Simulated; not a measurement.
# What KTaSe3 (model cell, started as cubic perovskite with Ta in the octahedra) distorts into

Which phase does KTaSe3 (model cell, started as cubic perovskite with Ta in the octahedra) fall into along its unstable mode, and how much energy does it gain?

Method: DFT LDA, scalar-relativistic, plane waves, PAW.

The structure was built from a prototype and need not be the compound's stable phase.

### Step 1. Starting point

Symmetry: Pm-3m, No. 221, cubic system. Conventional cell: a = 4.998 Å, b = 4.998 Å, c = 4.998 Å, α = 90.00°, β = 90.00°, γ = 90.00°. Nearest to K lie 12 Se at 3.53 Å. Nearest to Ta lie 6 Se at 2.50 Å. Nearest to Se lie 2 Ta at 2.50 Å and 4 K at 3.53 Å. Farther neighbours and most contacts between anions are not listed.

### Step 2. Phonons on a q mesh

The cell comes from relaxations at this level that are not shown. Stability and thermal properties need the whole zone. Linear response on a 2×2×2 q mesh gives force constants as far as a supercell of that size would.

input.yaml reads:

```yaml
crystal:
  lattice:
    - [4.9979636076, 0.0, 0.0]
    - [0.0, 4.9979636076, 0.0]
    - [0.0, 0.0, 4.9979636076]
  atoms:
    - { symbol: K, position: [0.0, 0.0, 0.0] }
    - { symbol: Ta, position: [0.5, 0.5, 0.5] }
    - { symbol: Se, position: [0.5, 0.5, 0.0] }
    - { symbol: Se, position: [0.5, 0.0, 0.5] }
    - { symbol: Se, position: [0.0, 0.5, 0.5] }
kpoints:
  mp_grid: { grid: [6, 6, 6] }
hamiltonian:
  xc: lda
scf:
  occupations: { method: methfessel_paxton, width: 0.15 }
output:
  eigenvalues: true
phonons:
  method: dfpt
  qmesh: [2, 2, 2]
  temperatures: { t_max: 1000, t_step: 50 }
  qpath:
    path:
      - [[0.0, 0.0, 0.0], [0.0, 0.5, 0.0], [0.5, 0.5, 0.0], [0.0, 0.0, 0.0], [0.5, 0.5, 0.5], [0.0, 0.5, 0.0]]
      - [[0.5, 0.5, 0.5], [0.5, 0.5, 0.0]]
    npoints: 10
```

Launch:

```bash
> dft run input.yaml --threads 8 --pin off --max-ram 14336MiB --backend cpu --events-out ev --progress --plain --runs-dir out
```

Numbers of over 12 decimals in the logs are rounded to 6 here.

Log:

```text
Engine: dft, x86_64-unknown-linux-gnu
Pseudopotentials: kind: paw
Pseudopotential: K, paw, valence charge 9, recommended cutoff 420 eV (normal), K.paw
Pseudopotential: Ta, paw, valence charge 13, recommended cutoff 420 eV (normal), Ta.paw
Pseudopotential: Se, paw, valence charge 16, recommended cutoff 420 eV (normal), Se.paw
Functional definition: SPW92
  exchange = slater_x
  correlation = pw_c
Crystal: 5 atoms, lattice volume = 124.847 Å³
Basis set: ecut = 420 eV, 2469 PW (Γ), exchange–correlation on 72×72×72 points (8 copies of the dense FFT grid, shifted against one another)
Bands: 42, of which v1, the nominal top of the filled ones, is band 35 counted from 1 (34 counted from 0)
Symmetry: 48 space group operations
k-points: 20 of 216
Non-local potential: K, projectors of the file, l = 0: 3, l = 1: 2, l = 2: 2
Non-local potential: Ta, projectors of the file, l = 0: 3, l = 1: 2, l = 2: 2, l = 3: 1
Non-local potential: Se, projectors of the file, l = 0: 2, l = 1: 2, l = 2: 3, l = 3: 1
PAW form: soft (Blöchl's): semilocal exchange-correlation on the pseudo side does not see the compensation charge
PAW frozen core: K, regenerated for the run's functional, and the local potential with it (the file was generated under x = pbe(κ = 0.804, μ = 0.219515), c = pbe(β = 0.066725))
PAW frozen core: Ta, regenerated for the run's functional, and the local potential with it (the file was generated under x = pbe(κ = 0.804, μ = 0.219515), c = pbe(β = 0.066725))
PAW frozen core: Se, regenerated for the run's functional, and the local potential with it (the file was generated under x = pbe(κ = 0.804, μ = 0.219515), c = pbe(β = 0.066725))
PAW one-centre angular grid: K, 110 points (default); XC on 64 Gauss nodes
PAW one-centre angular grid: Ta, 590 points (default); XC on 64 Gauss nodes
PAW one-centre angular grid: Se, 590 points (default); XC on 64 Gauss nodes
Initial density: superposition of atomic densities (neutral atoms: chi_scale 0, normalization atom), corrected by the library's trained network
Initial wavefunctions: pseudopotential atomic-orbital guess
Functional: x = slater, c = lda
SCF iter   1: F=—  HF=-27332.562215 eV  |F-HF|=—  |Δ(HF+E_count)|=         —  Δρ=5.05e-3  dr2=2.08e-2  ethr=1.77e-3  ⟨swp⟩=6.8  Hψ=3140  notcnv=0
preconditioner: auto → Resta (q_TF=auto, 2.477 Å⁻¹)  ε∞=4.2  [insulator: Δε(μ)=0.262 eV  Ē_g=10.137 eV  σ=0.150 eV  W_gap=0.79  n_scr=26 (ndim 8)  ℏωp=18.2 eV  f_vac=0.050  D(μ)=0.60/eV (n_scr^D=0)  ε∞_Penn≈4.2]
SCF iter   2: F=—  HF=-27332.559731 eV  |F-HF|=—  |Δ(HF+E_count)|=   2.48e-3  S|Δr|=    0.00e0  Δρ=2.76e-3  dr2=4.77e-3  ethr=2.98e-5  ⟨swp⟩=2.7  Hψ=1551  notcnv=0
SCF iter   3: F=—  HF=-27332.559103 eV  |F-HF|=—  |Δ(HF+E_count)|=   6.28e-4  S|Δr|=    0.00e0  Δρ=1.07e-3  dr2=1.31e-3  ethr=6.81e-6  ⟨swp⟩=2.5  Hψ=1453  notcnv=0
SCF iter   4: F=—  HF=-27332.558945 eV  |F-HF|=—  |Δ(HF+E_count)|=   1.58e-4  S|Δr|=    0.00e0  Δρ=1.75e-4  dr2=7.94e-5  ethr=1.87e-6  ⟨swp⟩=2.0  Hψ=883  notcnv=0
SCF iter   5: F=—  HF=-27332.558944 eV  |F-HF|=—  |Δ(HF+E_count)|=   7.10e-7  S|Δr|=    0.00e0  Δρ=4.66e-5  dr2=4.52e-6  ethr=1.13e-7  ⟨swp⟩=2.0  Hψ=1005  notcnv=0
SCF iter   6: F=—  HF=-27332.558944 eV  |F-HF|=—  |Δ(HF+E_count)|=   3.84e-9  S|Δr|=    0.00e0  Δρ=1.64e-5  dr2=4.40e-7  ethr=6.45e-9  ⟨swp⟩=2.0  Hψ=1481  notcnv=0
SCF iter   7: F=—  HF=-27332.558944 eV  |F-HF|=—  |Δ(HF+E_count)|=   1.60e-7  S|Δr|=    0.00e0  Δρ=5.47e-6  dr2=4.53e-8  ethr=6.28e-10  ⟨swp⟩=2.0  Hψ=1480  notcnv=0
SCF iter   8: F=—  HF=-27332.558944 eV  |F-HF|=—  |Δ(HF+E_count)|=   2.53e-8  S|Δr|=    0.00e0  Δρ=1.50e-6  dr2=2.22e-9  ethr=6.47e-11  ⟨swp⟩=2.0  Hψ=1480  notcnv=0
SCF iter   9: F=—  HF=-27332.558944 eV  |F-HF|=—  |Δ(HF+E_count)|=  1.46e-11  S|Δr|=    0.00e0  Δρ=1.80e-7  dr2=4.18e-11  ethr=3.18e-12  ⟨swp⟩=2.0  Hψ=1056  notcnv=0
SCF iter  10: F=-27332.558944 eV  HF=-27332.558944 eV  |F-HF|=7.28e-12  |Δ(HF+E_count)|=  3.64e-12  S|Δr|=    0.00e0  Δρ=3.77e-8  dr2=2.28e-12  ethr=1.00e-12  ⟨swp⟩=8.7  Hψ=4204  notcnv=0
SCF 1 converged in 10 iterations: F = -27332.558944 eV  dr2 = 2.28e-12
  greatest PAW one-centre occupation: 1.000 electrons in one spin orbital (limit 2), on the Ta atom at site 1 (counted from 0), in its partial waves of l = 0
Initial density: read from a saved state, or passed on in memory by an earlier SCF of this step, an earlier step, the calling program or the single point that the run made first
iter 1 solved again at ethr=1.97e-7 eV; its pass at ethr=3.10e-3 eV (dr2=1.38e-4 eV) is discarded
SCF iter   1: F=—  HF=-27332.558944 eV  |F-HF|=—  |Δ(HF+E_count)|=         —  Δρ=5.26e-7  dr2=1.59e-10  ethr=1.97e-7  ⟨swp⟩=3.0  Hψ=5127  notcnv=0
eigensolver tolerance schedule: the retry pair's looser diagonalisation over-reported the residual by 865483.62 of it (diagonalisation noise at an unbounded share of the residual, at the tolerance the schedule requests for it); recorded, not acted on — ethr = c·dr2/N_el stays at c = 1.0e-1
preconditioner: auto → Resta (q_TF=auto, 2.477 Å⁻¹)  ε∞=4.2  [insulator: Δε(μ)=0.261 eV  Ē_g=10.169 eV  σ=0.150 eV  W_gap=0.79  n_scr=26 (ndim 8)  ℏωp=18.2 eV  f_vac=0.043  D(μ)=0.38/eV (n_scr^D=0)  ε∞_Penn≈4.2]
SCF iter   2: F=—  HF=-27332.558944 eV  |F-HF|=—  |Δ(HF+E_count)|=   6.24e-7  S|Δr|=    0.00e0  Δρ=2.61e-7  dr2=7.79e-11  ethr=1.00e-12  ⟨swp⟩=3.7  Hψ=2306  notcnv=0
SCF iter   3: F=—  HF=-27332.558944 eV  |F-HF|=—  |Δ(HF+E_count)|=  3.64e-11  S|Δr|=    0.00e0  Δρ=1.68e-7  dr2=1.80e-11  ethr=1.00e-12  ⟨swp⟩=1.0  Hψ=840  notcnv=0
SCF iter   4: F=-27332.558944 eV  HF=-27332.558944 eV  |F-HF|=0.00e0  |Δ(HF+E_count)|=  1.46e-11  S|Δr|=    0.00e0  Δρ=1.15e-7  dr2=7.69e-12  ethr=1.00e-12  ⟨swp⟩=4.3  Hψ=2164  notcnv=0
SCF 2 converged in 4 iterations: F = -27332.558944 eV  dr2 = 7.69e-12
phonons: the bands overlap, so this run is a metal and interpolates without the dipole-dipole term. If the crystal is really an insulator or semiconductor, its LO-TO splitting is missing
NSCF: frozen V_eff on 20 k-points
NSCF: frozen V_eff on 64 k-points
DFPT response loops at q = (0, 0, 0) (fractional): preconditioner auto → Kerker (q_TF=auto, 2.477 Å⁻¹) (partly filled bands, converged f_vac=0.043); β = 1.00, the filter's whole step (`scf.mixing.beta` (0.50) is not read by the response loops under this deck's `scf.mixing.preconditioner`; to damp them name `kerker` or `kerker_dos`, under which they read `scf.mixing.beta`, and type it under 1.00, their step now; both keys bind the ground state too); Broyden in place of MSR1
NSCF: frozen V_eff on 128 k-points
DFPT response loops at q = (0, 0, -0.5) (fractional): mixed as the last ones told, above
NSCF: frozen V_eff on 128 k-points
DFPT response loops at q = (0, -0.5, -0.5) (fractional): mixed as the last ones told, above
NSCF: frozen V_eff on 128 k-points
DFPT response loops at q = (-0.5, -0.5, -0.5) (fractional): mixed as the last ones told, above
SCF converged after 10 iterations
Stability not checked: this state was not tested for a lower state beside it, because cold or Methfessel-Paxton smearing, or corrected tetrahedra, fill the levels in a way that the test cannot read (fill_not_monotonic; see scf.lower_state_search)
Free energy (F): -27332.558944 eV
Harris-Foulkes:  -27332.558944 eV  (|F-HF|=7.28e-12)
Internal energy: -27332.566351 eV  (E = F + TS)
E sigma→0 (E₀):  -27332.560796 eV
Entropy (-TS):   0.007407 eV (1.481 meV/atom)
Fermi energy:    8.672693 eV
Step filling:    the computed levels leave a gap of 0.2614 eV = 1.7 smearing widths at the electron count; against every level under it full and every level over it empty, smearing changes F+E_penalty+E_count by +2.297 meV and its σ→0 estimate by +0.446 meV
--- Per-component energies (eV) ---
  E_band       = -1449.912990
  E_kinetic    = 981.061621
  E_local      = -9345.309341  (includes V_loc(G=0)·N_el)
  E_nonlocal   = -1734.219997
  E_hartree    = 4409.565603
  E_xc         = -662.431293
  E_vxc        = -665.447392  (∫ρ·V_xc dr)
  E_paw        = -14370.799592  (= ΣΔE_a)
  E_vpaw       = 494.872686  (= ΣTr[D̂ρ^β])
  E_aug_tail   = -0.001753  (compensation charges beyond the density's cutoff)
  E_ewald      = -6617.600089
  E_core_change = 7.168490  (= ΣΔE_core)
  E_smearing   = 0.007407  (= −TS)
  E_closure    = 0.000000  (closes the sum)
  Σ components = -27332.558944   (vs F -27332.558944, Δ=0.00e0)
--- Band table (eV; the first three rows and the last of 20) ---
  k-point 0: bands = [... 31 lower, 7.2668, 7.6512, 7.6512, 7.6512, 8.0658, 8.0658, 8.0658, 10.0396, ... 3 higher]
  k-point 1: bands = [... 31 lower, 7.0806, 7.0862, 7.6671, 7.7633, 7.7633, 8.8881, 8.8881, 10.0618, ... 3 higher]
  k-point 2: bands = [... 31 lower, 6.1165, 6.7761, 7.6995, 7.7402, 7.7402, 10.0069, 10.0069, 10.0909, ... 3 higher]
  k-point 19: bands = [... 31 lower, 3.9312, 8.7874, 8.7874, 8.7874, 10.7385, 10.7385, 10.7385, 11.8414, ... 3 higher]
--- Phonons (Γ-DFPT): 4 representative perturbations + reference (Σ response iterations 12) ---
  ASR residual: 2.409e-5 → 0.000e0 eV/Å²; symmetrization residual: 1.069e-5 eV/Å²
  ASR residual per site (eV/Å²): 1.53e-5 2.41e-5 8.40e-6 8.40e-6 8.40e-6
  Γ frequencies (cm⁻¹): 0.00 0.00 0.00 51.99 51.99 51.99 70.82 70.82 70.82 81.24 81.24 81.24 232.28 232.28 232.28
--- Phonons (arbitrary-q DFPT): 4 irreducible q on the 2×2×2 mesh ---
  q = [0.0000, 0.0000, 0.0000] (star 1, of the zone-centre solve; hermiticity 1.68e-6, symmetrization 8.17e-12): 0.00 0.00 0.00 51.99 51.99 51.99 70.82 70.82 70.82 81.24 81.24 81.24 232.28 232.28 232.28
  q = [0.0000, 0.0000, -0.5000] (star 3, 9 solved perturbations in 504 linear systems a pass and spin channel, the states on 64 of 216 k-point pairs; hermiticity 8.60e-7, symmetrization 1.17e-12): 14.41 14.41 66.58 66.58 66.67 66.67 82.07 83.65 93.70 95.19 95.19 152.82 230.56 230.56 270.09
  q = [0.0000, -0.5000, -0.5000] (star 3, 9 solved perturbations in 504 linear systems a pass and spin channel, the states on 64 of 216 k-point pairs; hermiticity 1.10e-6, symmetrization 9.88e-13): -49.12 -20.12 66.15 66.15 71.07 91.97 91.97 94.31 94.31 129.34 154.73 154.73 158.36 229.17 287.69
  q = [-0.5000, -0.5000, -0.5000] (star 1, 4 solved perturbations in 184 linear systems a pass and spin channel, the states on 64 of 216 k-point pairs; hermiticity 8.33e-8, symmetrization 3.05e-12): -50.89 -50.89 -50.89 70.91 70.91 70.91 96.06 96.06 130.28 130.28 130.28 155.98 155.98 155.98 303.59
  sum rule: each row above includes the acoustic sum rule's correction from the zone centre's row sums; it moved no ω² by more than (0.33 cm⁻¹)²
  mesh force constants: q→R imaginary residual 2.11e-18; ASR residual 2.409e-5 → 0.000e0 eV/Å²; symmetrization residual 1.599e-14 eV/Å²
  interpolated dispersion: 62 rows × 15 modes
  density of states and harmonic sums: on the 14×14×14 q-mesh, interpolated from the force constants of a 2×2×2 supercell (no non-analytic term)
  largest difference from the sums on the solved wave vectors: F 2.52e-1 eV, S 3.43e-4 and C_V 9.11e-5 eV/K
  zero-point energy: 0.101950 eV/cell   skipped modes (ω ≤ 0): 74, of them read as no rigid motion or as one in doubt: 71 (4.450e-1 modes/cell left out, lowest -50.89 cm⁻¹)   left out of the sums: 2.97e-2 of the cell's modes: C_V's classical limit lies that fraction below 3 k_B per atom; for a crystal, a wire or a layer, F and S can be off by more, and a phonons.interpolated_qmesh denser along its periods is the remedy for the sampling
```

Run time: 4.4 min. Hardware: 8 threads of Intel Xeon Platinum 8375C at 2.90GHz (Ice Lake), shared host; peak memory 1.4 GiB; 20 min of CPU time.

In the SCF lines HF is the Harris–Foulkes energy and dr2 the Hartree energy of the density residual, in eV; the loop may stop once dr2 is under the threshold and the program's other checks hold. Hψ counts applications of the Hamiltonian.

This step gave:

* volume per atom: 24.97 Å³
* gap on the k-mesh: 0 eV
* sum-rule residual before enforcement: 2.41e-5 eV/Å²
* lowest frequency on the path: -50.89 cm⁻¹
* point group: m-3m
* highest frequency on the path or at a solved wavevector: 303.6 cm⁻¹
* highest optical mode at the zone centre (no LO-TO term): 232.3 cm⁻¹
* lowest optical zone-centre mode: 51.99 cm⁻¹
* lowest mode on the q mesh (acoustic modes at Γ apart): -50.89 cm⁻¹

Frequencies (cm⁻¹) solved at each irreducible wavevector; negative means imaginary. Frequencies by wavevector, by row:

```
q in reciprocal lattice units  star  mode 1  mode 2  mode 3  mode 4  mode 13  mode 14  mode 15
                        0 0 0     1       0       0       0      52    232.3    232.3    232.3
                     0 0 -0.5     3    14.4    14.4    66.6    66.6    230.6    230.6    270.1
                  0 -0.5 -0.5     3   -49.1   -20.1    66.2    66.2    158.4    229.2    287.7
               -0.5 -0.5 -0.5     1   -50.9   -50.9   -50.9    70.9      156      156    303.6
```

Interpolated from a 2×2×2 q mesh. Phonon branches along the path, in cm⁻¹:

```
    point  branch 1  branch 2  branch 3  branch 4  branch 12  branch 13  branch 14  branch 15
        Γ         0         0         0        52         81        232        232        232
  halfway        18        18        56        56        115        232        232        250
        X        14        14        67        67        153        231        231        270
  halfway        -6        28        60        68        154        198        230        281
        M       -49       -20        66        66        155        158        229        288
  halfway        16        32        62        62        119        213        231        268
        Γ         0         0         0        52         81        232        232        232
  halfway        32        32        46        70        120        204        204        284
        R       -51       -51       -51        71        156        156        156        304
  halfway        25        32        38        66        155        179        195        294
        X        14        14        67        67        153        231        231        270
jump to R       -51       -51       -51        71        156        156        156        304
  halfway       -50        29        29        70        155        155        177        300
        M       -49       -20        66        66        155        158        229        288
```

Symmetry leaves 4 wavevectors to solve. The lowest mode among them, the acoustic zeros apart, lies at q = (-0.5, -0.5, -0.5) and is imaginary, 50.9i cm⁻¹, so the energy falls along it.

### Step 3. The mode frozen in, largest atomic shift 0 Å

The mode followed lies at q = (-0.5, -0.5, -0.5) with frequency 50.9i cm⁻¹ and is 3-fold degenerate, the softest among the wavevectors solved. At small amplitude the distorted cell has space group no. 167 by a symmetry search on the positions. The undistorted cell that holds it gives the zero of energy on the same k mesh.

System of this step: KTaSe3 (model cell, started as cubic perovskite with Ta in the octahedra). Symmetry: Pm-3m, No. 221, cubic system. Conventional cell: a = 4.998 Å, b = 4.998 Å, c = 4.998 Å, α = 90.00°, β = 90.00°, γ = 90.00°. Nearest to K lie 12 Se at 3.53 Å. Ta has 6 Se at 2.50 Å nearest. Se has 2 Ta at 2.50 Å and 4 K at 3.53 Å nearest. Farther neighbours and most contacts between anions are not listed.

input.yaml reads:

```yaml
crystal:
  lattice:
    - [4.9979636076, 4.9979636076, 0.0]
    - [4.9979636076, 0.0, 4.9979636076]
    - [4.9979636076, 0.0, -4.9979636076]
  atoms:
    - { symbol: K, position: [0.0, 0.0, 1.0] }
    - { symbol: K, position: [0.0, 0.5, 0.5] }
    - { symbol: Ta, position: [0.5, 0.25, 0.75] }
    - { symbol: Ta, position: [0.5, 0.75, 0.25] }
    - { symbol: Se, position: [0.5, 0.5, 0.5] }
    - { symbol: Se, position: [0.5, 0.0, 0.0] }
    - { symbol: Se, position: [0.0, 0.5, 0.0] }
    - { symbol: Se, position: [0.0, 0.0, 0.5] }
    - { symbol: Se, position: [0.5, 0.5, 0.0] }
    - { symbol: Se, position: [0.5, 0.0, 0.5] }
kpoints:
  mp_grid: { grid: [6, 6, 6] }
hamiltonian:
  xc: lda
scf:
  occupations: { method: methfessel_paxton, width: 0.15 }
output:
  forces: true
  stress: true
  eigenvalues: true
```

Log:

```text
[...]
Crystal: 10 atoms, lattice volume = 249.695 Å³
Basis set: ecut = 420 eV, 4909 PW (Γ)
Bands: 84, of which v1, the nominal top of the filled ones, is band 70 counted from 1 (69 counted from 0)
Symmetry: 96 space group operations
[...]
k-points: 16 of 216
[...]
k-point 0: bands = [... 66 lower, 7.7299, 8.0586, 8.0586, 8.0586, 8.7602, 8.7602, 8.7602, 10.1246, ... 10 higher]
  k-point 1: bands = [... 66 lower, 7.6998, 8.4106, 8.4288, 8.4288, 8.5013, 8.5013, 8.6253, 10.5691, ... 10 higher]
  k-point 2: bands = [... 66 lower, 7.5515, 7.9712, 7.9712, 8.2914, 8.8831, 9.1203, 9.1203, 10.0442, ... 10 higher]
  k-point 15: bands = [... 66 lower, 6.7715, 7.0870, 7.2495, 8.2923, 8.9212, 10.0272, 10.4449, 10.4788, ... 10 higher]
[key lines of the parts left out:]
SCF converged after 7 iterations
Free energy (F): -54665.074834 eV
Fermi energy:    8.486523 eV
P = ⅓ Tr σ = -0.0748 GPa (-0.748 kbar)
```

The job ended after 6.4 s (8 threads; peak memory 1.3 GiB; 33 s of CPU time).

This step gave:

- pressure: -0.07477 GPa
- gap on the k-mesh: 0.05209 eV
- energy from the undistorted cell: 0 meV/atom

The run ends at a pressure of -0.07 GPa.

### Step 4. The mode frozen in, largest atomic shift 0.32 Å

The atoms are moved along the unstable eigenvector, the largest shift by 0.32 Å, with the cell fixed.

input.yaml reads:

```yaml
crystal:
  lattice:
    - [4.9979636076, 4.9979636076, 0.0]
    - [4.9979636076, 0.0, 4.9979636076]
    - [4.9979636076, 0.0, -4.9979636076]
  atoms:
    - { symbol: K, position: [0.0, 0.0, 1.0] }
    - { symbol: K, position: [0.0, 0.5, 0.5] }
    - { symbol: Ta, position: [0.5, 0.25, 0.75] }
    - { symbol: Ta, position: [0.5, 0.75, 0.25] }
    - { symbol: Se, position: [0.4547267272, 0.5, 0.5] }
    - { symbol: Se, position: [0.5452732728, 0.0, 0.0] }
    - { symbol: Se, position: [0.0, 0.4547267272, 0.0] }
    - { symbol: Se, position: [0.0, 0.0452732728, 0.5] }
    - { symbol: Se, position: [0.4547267272, 0.5452732728, 0.0] }
    - { symbol: Se, position: [0.5452732728, -0.0452732728, 0.5] }
kpoints:
  mp_grid: { grid: [6, 6, 6] }
hamiltonian:
  xc: lda
scf:
  occupations: { method: methfessel_paxton, width: 0.15 }
output:
  forces: true
  stress: true
  eigenvalues: true
  write_density: true
  write_potential: true
  elf: true
  volumetric_format: npy
```

Log:

```text
[...]
Crystal: 10 atoms, lattice volume = 249.695 Å³
Basis set: ecut = 420 eV, 4909 PW (Γ)
Bands: 84, of which v1, the nominal top of the filled ones, is band 70 counted from 1 (69 counted from 0)
Symmetry: 12 space group operations
[...]
k-points: 32 of 216
[...]
k-point 0: bands = [... 66 lower, 7.6609, 7.9845, 7.9845, 8.0741, 8.3195, 8.4204, 8.4204, 9.9073, ... 10 higher]
  k-point 1: bands = [... 66 lower, 7.5823, 7.9142, 8.1799, 8.1799, 8.5203, 8.5203, 8.6020, 10.1789, ... 10 higher]
  k-point 2: bands = [... 66 lower, 7.3496, 7.8477, 7.8477, 7.8637, 8.9096, 9.1153, 9.1153, 9.9163, ... 10 higher]
  k-point 31: bands = [... 66 lower, 7.0965, 7.0965, 7.7418, 7.7418, 9.3425, 9.3425, 9.8490, 9.8490, ... 10 higher]
[key lines of the parts left out:]
SCF converged after 7 iterations
Free energy (F): -54665.178847 eV
Fermi energy:    8.310010 eV
P = ⅓ Tr σ = -0.9925 GPa (-9.925 kbar)
```

The job ended after 13 s (8 threads; peak memory 1.4 GiB).

Numbers from this step:

```yaml
pressure: -0.9925 GPa
gap_on_the_k_mesh: 0 eV
energy_from_the_undistorted_cell: -10.65 meV/atom
```

The energy, extrapolated to zero smearing, is -10.65 meV/atom against the undistorted cell.

The run ends at a pressure of -0.99 GPa, with forces up to 0.061 eV/Å.

[end of part 1 of 3]

[Logs are printed without paths, hosts, clocks, repeated set-up lines and the standing remarks that a program may print on its own settings, such as how far it seeks lower states.]

[Hosts, paths, dates, database ids (printed as entryN), source tags and the programs' standing remarks are cut or masked in the printed files.]
